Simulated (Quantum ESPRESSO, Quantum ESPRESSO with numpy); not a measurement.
Computed results, one entry a study.

```
! title: ZnCd3Te4 (ordered alloy, x = 0.25, cubic ordering, run in its primitive cell, cell built by hand): band edges, effective masses and transport
! method: DFT PBEsol, scalar-relativistic, plane waves, GBRV ultrasoft pseudopotentials
! program: Quantum ESPRESSO 7.5 and Quantum ESPRESSO with numpy post-processing
! settings of one run: cutoff 45 Ry, 4×4×4 k-mesh, fixed occupations, SCF threshold 1.00e-11 Ry
! cost: 6 runs, 27 min in all on 4 MPI ranks of Arm Neoverse V1, shared host (the runs of this entry)
! notes: The structure was built from a prototype and need not be the compound’s stable phase. The valence top is 3-fold degenerate, so holes have several branches whose masses depend on direction. Spin–orbit coupling, left out here, would split a branch off, which lowers the hole density of states and the p-type Seebeck coefficient. Semilocal functionals usually give gaps that are too small, and light masses that are too light along with them. Spin–orbit coupling is left out, which can shift and split bands of the heavier elements.
! gap: 0.738 eV, direct
! valence-band maximum: Γ
! conduction-band minimum: Γ
! electron masses (mₑ): 0.0602, 0.0602, 0.0602
! hole masses along [100], from the top branch down (mₑ): 0.54, 0.54, 0.0611
! hole masses along [111], from the top branch down (mₑ): 1.2, 1.2, 0.0544
! Seebeck coefficient at 300 K, p-type 1e19 cm⁻³ (x, y, z): 365, 365, 365 µV/K
CELL_PARAMETERS angstrom
6.39172 0.00000 0.00000
0.00000 6.39172 0.00000
0.00000 0.00000 6.39172
ATOMIC_POSITIONS crystal
Zn 0.00000 0.00000 0.00000
Cd 0.00000 0.50000 0.50000
Cd 0.50000 0.00000 0.50000
Cd 0.50000 0.50000 0.00000
Te 0.23955 0.23955 0.23955
Te 0.23955 0.76045 0.76045
Te 0.76045 0.23955 0.76045
Te 0.76045 0.76045 0.23955
```

[Launcher and loader lines and one remark on files are left out of these logs.]

[Logs are printed without paths, hosts, clocks, repeated set-up lines and the standing remarks that a program may print on its own settings, such as how far it seeks lower states.]

[Hosts, paths, dates, database ids (printed as entryN), source tags and the programs' standing remarks are cut or masked in the printed files.]
